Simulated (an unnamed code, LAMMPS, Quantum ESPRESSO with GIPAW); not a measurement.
# Melt-quench, DFT and GIPAW on a model aluminophosphate glass, part 2 of 3

LAMMPS, the unnamed code and Quantum ESPRESSO with GIPAW; PBEsol.

So far: A classical quench; Relaxing the model.

**3. Electric field gradients**

Quadrupolar couplings follow from the ground-state density, with its shape near the nuclei restored by PAW, so they come from a single point.

This step: DFT, PBEsol, plane waves, default PAW files, scalar-relativistic, field gradients, on the relaxed atoms.

The input, input.yaml:

```yaml
crystal:
  lattice:
    - [7.50983335, 0.0, 0.0]
    - [0.0, 7.50983335, 0.0]
    - [0.0, 0.0, 7.50983335]
  atoms:
    - { symbol: P, position: [0.21781756, 0.97792594, 0.75903617] }
    - { symbol: P, position: [0.91037056, 0.42832627, 0.37470961] }
[... 26 atom lines left out ...]
    - { symbol: O, position: [0.00737007, 0.00417681, 0.7748092] }
    - { symbol: O, position: [0.96603616, 0.63116199, 0.37369876] }
    - { symbol: O, position: [0.72461912, 0.07325722, 0.61387556] }
    - { symbol: O, position: [0.4662802, 0.0316173, 0.29832622] }
    - { symbol: O, position: [0.8739905, 0.67724079, 0.05499476] }
    - { symbol: O, position: [0.87228017, 0.35470879, 0.19229651] }
  symmetry: { detect: false }
kpoints:
  mp_grid: { grid: [2, 2, 2] }
scf:
  occupations: { method: fixed }
hamiltonian:
  xc: pbesol
  pseudopotentials: { kind: paw, frozen_core: stored }
output:
  forces: true
  stress: true
  efg: { quadrupole_moments_barn: { Al: 0.1466, Li: -0.0401, O: -0.02558 } }
```

Launch:

```
$ dft run input.yaml --threads 2 --pin off --max-ram 5120MiB --backend cpu --events-out ev --progress --plain --runs-dir out
```

Output:

```text
[... set-up, SCF cycles and energies left out ...]
--- PAW observables at the nuclei: V_zz in 10²¹ V/m², potentials from the cell's mean, atoms counted from 1 ---
  atom   1  P  V_zz =    +5.115463   η = 0.8838   by run symmetry: not_imposed
            electrostatic potential = -1487.396279 V   contact ρ = none
  atom   2  P  V_zz =    -4.967818   η = 0.7700   by run symmetry: not_imposed
            electrostatic potential = -1486.203487 V   contact ρ = none
  atom   3  P  V_zz =    +5.596169   η = 0.4132   by run symmetry: not_imposed
            electrostatic potential = -1486.570209 V   contact ρ = none
  atom   4  P  V_zz =    -4.102572   η = 0.2350   by run symmetry: not_imposed
            electrostatic potential = -1487.880406 V   contact ρ = none
  atom   5  P  V_zz =    +6.070431   η = 0.1468   by run symmetry: not_imposed
            electrostatic potential = -1486.709557 V   contact ρ = none
  atom   6  P  V_zz =    +5.073300   η = 0.8626   by run symmetry: not_imposed
            electrostatic potential = -1487.483542 V   contact ρ = none
  atom   7  Al V_zz =    +2.144262   η = 0.5394   by run symmetry: not_imposed   C_q = +7.6009 MHz
            electrostatic potential = -1225.513415 V   contact ρ = none
  atom   8  Al V_zz =    -1.533789   η = 0.3502   by run symmetry: not_imposed   C_q = -5.4369 MHz
            electrostatic potential = -1224.779856 V   contact ρ = none
  atom   9  Al V_zz =    -2.142841   η = 0.7000   by run symmetry: not_imposed   C_q = -7.5959 MHz
            electrostatic potential = -1225.293237 V   contact ρ = none
  atom  10  Al V_zz =    -5.227567   η = 0.7208   by run symmetry: not_imposed   C_q = -18.5305 MHz
            electrostatic potential = -1224.351970 V   contact ρ = none
  atom  11  Li V_zz =    -0.364240   η = 0.6730   by run symmetry: not_imposed   C_q = +0.3532 MHz
            electrostatic potential = -167.695415 V   contact ρ = none
  atom  12  Li V_zz =    +0.247100   η = 0.6729   by run symmetry: not_imposed   C_q = -0.2396 MHz
            electrostatic potential = -167.391241 V   contact ρ = none
  atom  13  O  V_zz =    +8.374726   η = 0.0508   by run symmetry: not_imposed   C_q = -5.1799 MHz
            electrostatic potential = -619.819183 V   contact ρ = none
  atom  14  O  V_zz =   +14.919000   η = 0.2829   by run symmetry: not_imposed   C_q = -9.2277 MHz
            electrostatic potential = -616.820629 V   contact ρ = none
  atom  15  O  V_zz =   +10.420518   η = 0.3892   by run symmetry: not_imposed   C_q = -6.4453 MHz
            electrostatic potential = -618.730283 V   contact ρ = none
  atom  16  O  V_zz =   +10.996788   η = 0.1805   by run symmetry: not_imposed   C_q = -6.8018 MHz
            electrostatic potential = -618.297003 V   contact ρ = none
  atom  17  O  V_zz =   +11.916248   η = 0.1443   by run symmetry: not_imposed   C_q = -7.3705 MHz
            electrostatic potential = -618.448325 V   contact ρ = none
  atom  18  O  V_zz =   +11.214278   η = 0.2353   by run symmetry: not_imposed   C_q = -6.9363 MHz
            electrostatic potential = -618.835675 V   contact ρ = none
  atom  19  O  V_zz =   +10.319333   η = 0.0491   by run symmetry: not_imposed   C_q = -6.3827 MHz
            electrostatic potential = -618.541562 V   contact ρ = none
  atom  20  O  V_zz =   +11.393896   η = 0.3625   by run symmetry: not_imposed   C_q = -7.0474 MHz
            electrostatic potential = -617.824210 V   contact ρ = none
  atom  21  O  V_zz =   +11.057832   η = 0.0528   by run symmetry: not_imposed   C_q = -6.8395 MHz
            electrostatic potential = -617.748883 V   contact ρ = none
  atom  22  O  V_zz =   +11.058288   η = 0.0301   by run symmetry: not_imposed   C_q = -6.8398 MHz
            electrostatic potential = -618.178579 V   contact ρ = none
  atom  23  O  V_zz =    +8.404209   η = 0.1404   by run symmetry: not_imposed   C_q = -5.1982 MHz
            electrostatic potential = -619.956802 V   contact ρ = none
  atom  24  O  V_zz =   +11.336197   η = 0.1554   by run symmetry: not_imposed   C_q = -7.0117 MHz
            electrostatic potential = -618.691852 V   contact ρ = none
  atom  25  O  V_zz =   +10.875934   η = 0.0887   by run symmetry: not_imposed   C_q = -6.7270 MHz
            electrostatic potential = -618.804652 V   contact ρ = none
  atom  26  O  V_zz =   +11.737475   η = 0.1069   by run symmetry: not_imposed   C_q = -7.2599 MHz
            electrostatic potential = -618.691385 V   contact ρ = none
  atom  27  O  V_zz =    +8.379142   η = 0.1556   by run symmetry: not_imposed   C_q = -5.1827 MHz
            electrostatic potential = -619.961288 V   contact ρ = none
  atom  28  O  V_zz =   +11.273842   η = 0.0410   by run symmetry: not_imposed   C_q = -6.9731 MHz
            electrostatic potential = -618.258941 V   contact ρ = none
  atom  29  O  V_zz =   +15.947184   η = 0.0590   by run symmetry: not_imposed   C_q = -9.8637 MHz
            electrostatic potential = -617.786337 V   contact ρ = none
  atom  30  O  V_zz =   +12.714447   η = 0.4350   by run symmetry: not_imposed   C_q = -7.8642 MHz
            electrostatic potential = -616.920155 V   contact ρ = none
  atom  31  O  V_zz =   +12.186440   η = 0.1353   by run symmetry: not_imposed   C_q = -7.5376 MHz
            electrostatic potential = -618.455713 V   contact ρ = none
  atom  32  O  V_zz =    +5.130881   η = 0.3800   by run symmetry: not_imposed   C_q = -3.1736 MHz
            electrostatic potential = -618.974140 V   contact ρ = none
  atom  33  O  V_zz =   +11.270905   η = 0.1909   by run symmetry: not_imposed   C_q = -6.9713 MHz
            electrostatic potential = -618.266319 V   contact ρ = none
  atom  34  O  V_zz =    +9.941145   η = 0.3403   by run symmetry: not_imposed   C_q = -6.1488 MHz
            electrostatic potential = -618.148996 V   contact ρ = none
```

It took 16 s on 2 threads of Intel Xeon at 2.30GHz, shared host; peak memory 1 GiB; 23 s of CPU time.

The largest coupling is 18.5 MHz, on Al10 (Al[4]).

**4. The SCF step for GIPAW**

The magnetic response is built on the occupied wave functions of its own program, converged tightly since errors pass straight into the currents. One k-point at (¼, ¼, ¼) stands for the zone, which converges faster than Γ at the same cost.

A patched development version of Quantum ESPRESSO. The PAW files were made with ld1.x from the pslibrary 1.0.0 recipes, with GIPAW reconstruction switched on.

The input, scf.in:

```
&control
  calculation = 'scf'
  prefix = 'x'
  outdir = './tmp/'
  pseudo_dir = './'
/
&system
  ibrav = 0
  nat = 34
  ntyp = 4
  ecutwfc = 50
  ecutrho = 330
  nbnd = 90
  nosym = .true.
/
&electrons
  conv_thr = 1.0d-09
  mixing_beta = 0.7
  electron_maxstep = 100
/
ATOMIC_SPECIES
  P 30.974 P.pbesol-n-kjpaw_psl.1.0.0-gipaw.UPF
  Al 26.982 Al.pbesol-n-kjpaw_psl.1.0.0-gipaw.UPF
  Li 6.940 Li.pbesol-sl-kjpaw_psl.1.0.0-gipaw.UPF
  O 15.999 O.pbesol-n-kjpaw_psl.1.0.0-gipaw.UPF
CELL_PARAMETERS angstrom
  7.50983335 0.00000000 0.00000000
  0.00000000 7.50983335 0.00000000
  0.00000000 0.00000000 7.50983335
ATOMIC_POSITIONS crystal
  P 0.21781756 0.97792594 0.75903617
  P 0.91037056 0.42832627 0.37470961
  P 0.60225943 0.55315560 0.60135808
  P 0.38699175 0.49023313 0.10128540
  P 0.93848884 0.77846960 0.21695635
  P 0.81937096 0.10217188 0.79633411
  Al 0.34313251 0.90139933 0.14347511
  Al 0.77930806 0.47106102 0.97157067
  Al 0.62903945 0.94296024 0.44308684
  Al 0.29326659 0.29565927 0.47889407
  Li 0.23105393 0.56525698 0.75784357
  Li 0.62536434 0.15978213 0.12865269
  O 0.24446244 0.79231799 0.69526626
  O 0.72752712 0.42487268 0.48087724
  O 0.56338165 0.39626739 0.04160431
  O 0.81001225 0.91264976 0.29469417
  O 0.28874415 0.11562022 0.62439282
  O 0.86503188 0.30029592 0.82653957
  O 0.69236882 0.59224513 0.77543303
  O 0.42884036 0.44457836 0.61746586
  O 0.05380244 0.33577504 0.48299215
  O 0.57331831 0.72280960 0.49683102
  O 0.71872770 1.02352068 0.94787747
  O 0.30466712 1.01711344 0.94114162
  O 0.43955507 0.68816233 0.13288302
  O 0.34236489 0.39730987 0.27963897
  O 0.23395573 0.47181244 0.97530585
  O 0.11848086 0.86416486 0.19956093
  O 0.00737007 0.00417681 0.77480920
  O 0.96603616 0.63116199 0.37369876
  O 0.72461912 0.07325722 0.61387556
  O 0.46628020 0.03161730 0.29832622
  O 0.87399050 0.67724079 0.05499476
  O 0.87228017 0.35470879 0.19229651
K_POINTS crystal
  1
  0.25 0.25 0.25 1
```

Launch:

```
$ mpirun -np 4 pw.x -in scf.in > scf.out
```

Output:

```text
WARNING: with nosym the typed k points are used as they stand, and they do not fill a uniform mesh. If they are an irreducible set, use K_POINTS automatic, or type the whole mesh

     bravais-lattice index     =            0
     lattice parameter (alat)  =      14.1915  a.u.
     unit-cell volume          =    2858.1663 (a.u.)^3
     number of atoms/cell      =           34
     number of atomic types    =            4
     number of electrons       =       180.00
     number of Kohn-Sham states=           90
     kinetic-energy cutoff     =      50.0000  Ry
     charge density cutoff     =     330.0000  Ry
     scf convergence threshold =      1.0E-09
     mixing beta               =       0.7000
     number of iterations used =            8  plain     mixing
     Exchange-correlation= SLA-PW-PSX-PSC
                           (   1   4  10   8   0   0   0)
[...]
P                 5.00    30.97400     P ( 1.00)
     Al                3.00    26.98200     Al( 1.00)
     Li                3.00     6.94000     Li( 1.00)
     O                 6.00    15.99900     O ( 1.00)

     No symmetry found
[...]
number of k points=     1
[...]
Dense  grid:   288971 G-vectors     FFT dimensions: (  90,  90,  90)

     Smooth grid:   136411 G-vectors     FFT dimensions: (  64,  64,  64)

     Check: negative core charge=   -0.000003

     Initial potential from superposition of free atoms

     starting charge     179.9807, renormalised to     180.0000
     Starting wfcs are  138 randomized atomic wfcs

     Self-consistent Calculation

     iteration #  1     ecut=    50.00 Ry     beta= 0.70
     Davidson diagonalization with overlap
     ethr =  1.00E-02,  avg # of iterations =  2.0

     total energy              =   -1410.67336799 Ry
     estimated scf accuracy    <      10.92901436 Ry

     iteration #  2     ecut=    50.00 Ry     beta= 0.70
     Davidson diagonalization with overlap
     ethr =  6.07E-03,  avg # of iterations =  7.0

     total energy              =   -1417.49263773 Ry
     estimated scf accuracy    <       5.12103537 Ry

     iteration #  3     ecut=    50.00 Ry     beta= 0.70
     Davidson diagonalization with overlap
     ethr =  2.85E-03,  avg # of iterations =  2.0

     total energy              =   -1417.50844670 Ry
     estimated scf accuracy    <       1.38499528 Ry

     iteration #  4     ecut=    50.00 Ry     beta= 0.70
     Davidson diagonalization with overlap
     ethr =  7.69E-04,  avg # of iterations =  5.0

     total energy              =   -1418.40898854 Ry
     estimated scf accuracy    <       0.14185268 Ry

     iteration #  5     ecut=    50.00 Ry     beta= 0.70
     Davidson diagonalization with overlap
     ethr =  7.88E-05,  avg # of iterations =  8.0

     total energy              =   -1418.50852046 Ry
     estimated scf accuracy    <       0.32559657 Ry

     iteration #  6     ecut=    50.00 Ry     beta= 0.70
     Davidson diagonalization with overlap
     ethr =  7.88E-05,  avg # of iterations =  2.0

     total energy              =   -1418.40104589 Ry
     estimated scf accuracy    <       0.20813150 Ry

[...]
total energy              =   -1418.48396259 Ry
[...]
iteration # 32     ecut=    50.00 Ry     beta= 0.70
     Davidson diagonalization with overlap
     ethr =  9.64E-12,  avg # of iterations =  6.0

     total energy              =   -1418.48396260 Ry
     estimated scf accuracy    <          2.8E-09 Ry

     iteration # 33     ecut=    50.00 Ry     beta= 0.70
     Davidson diagonalization with overlap
     ethr =  1.58E-12,  avg # of iterations = 10.0

     total energy              =   -1418.48396260 Ry
     estimated scf accuracy    <          6.2E-09 Ry

     iteration # 34     ecut=    50.00 Ry     beta= 0.70
     Davidson diagonalization with overlap
     ethr =  1.58E-12,  avg # of iterations =  5.0

     End of self-consistent calculation
     [one-electron energies left out]

!    total energy              =   -1418.48396260 Ry
     total all-electron energy =     -9370.369569 Ry
     estimated scf accuracy    <          5.7E-10 Ry

     The total energy is the sum of the following terms:
     one-electron contribution =    -435.67173746 Ry
     hartree contribution      =     313.32475030 Ry
     xc contribution           =    -209.25773813 Ry
     ewald contribution        =    -505.67777943 Ry
     one-center paw contrib.   =    -581.20145788 Ry

     convergence has been achieved in  34 iterations
[...]
JOB DONE.
```

(Continued in part 3 of 3.)

[Banner, clock, file and message-heading lines were taken out of the pw.x and gipaw.x logs.]

[Logs are printed without paths, hosts, clocks, repeated set-up lines and the standing remarks that a program may print on its own settings, such as how far it seeks lower states.]

[Hosts, paths, dates, database ids (printed as entryN), source tags and the programs' standing remarks are cut or masked in the printed files.]

[Where a shifted k mesh is named, it is that of the shielding runs; field gradients and relaxations by the unnamed code can have run on the unshifted mesh.]

[This study's Quantum ESPRESSO runs used a patched development version (8.0dev).]
